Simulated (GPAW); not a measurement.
Entries from a set of simulations; values are calculated unless marked as measured.

## Work function of alpha-Ga2Se3 ferroelectric layer monolayer at several levels

The cell holds 5 atoms: 3 Se and 2 Ga. Cell: a = 3.842 Å, b = 3.842 Å, c = 20.373 Å, α = 90.0°, β = 90.0°, γ = 120.0°. Vacuum lies along c.

| Quantity | Value |
| --- | --- |
| method | GPAW, PAW setups; slab in vacuum (and 2 further levels or steps) |
| program | GPAW 26.7.0 |
| settings of one run | mode pw, cutoff 400 eV, PBE, k mesh (9, 9), fermi-dirac smearing, smearing width 0.05 eV, nbands 200, dipole on, probe 4.8 Å, vac 7 Å |
| cost | 9 runs, 10 min in all on 1 thread of AMD EPYC 9R14 (Zen 4), shared host (the runs of this entry) |
| notes | The levels nearest the Fermi level on the mesh lie 0.941 eV apart, so the slab is gapped there: the smearing puts the Fermi level inside the gap, and from either face the ionisation energy is the work function plus 0.53 eV. Both are Kohn-Sham levels on the mesh, and semilocal gaps are too small, so the affinity tends to come out too large and the ionisation energy too small. Work functions of a gapped slab move with the place of the Fermi level in the gap; over the runs without a planted fault the highest filled level on the mesh lies 5.92 (lcao) to 6.43 eV (vdW-DF2) under the upper vacuum level. The relaxation of atoms and cell ran in a fully periodic cell without the dipole layer, so the atoms of this polar layer felt a small spurious field. The layer’s cell and atoms come from the relaxation; spin-orbit coupling and temperature are left out. |
| work function, upper and lower face (Fermi level placed in the gap by the smearing) | 5.571 and 4.427 eV |
| ionisation energy from the upper face (highest filled level on the mesh) | 6.10 eV |
| electron affinity from the upper face (lowest empty Kohn-Sham level on the mesh) | 5.16 eV |
| dipole along the normal | -0.0808 e Å |

With plane waves and PBE the ionisation energy from the upper face is 6.10 eV and the Kohn-Sham electron affinity 5.16 eV. The two faces differ by 1.1 eV, the step that the slab's dipole makes (e p/(ε0 A) gives 1.1 eV), so the dipole layer is needed.

[Hosts, paths, dates, database ids (printed as entryN), source tags and the programs' standing remarks are cut or masked in the printed files.]
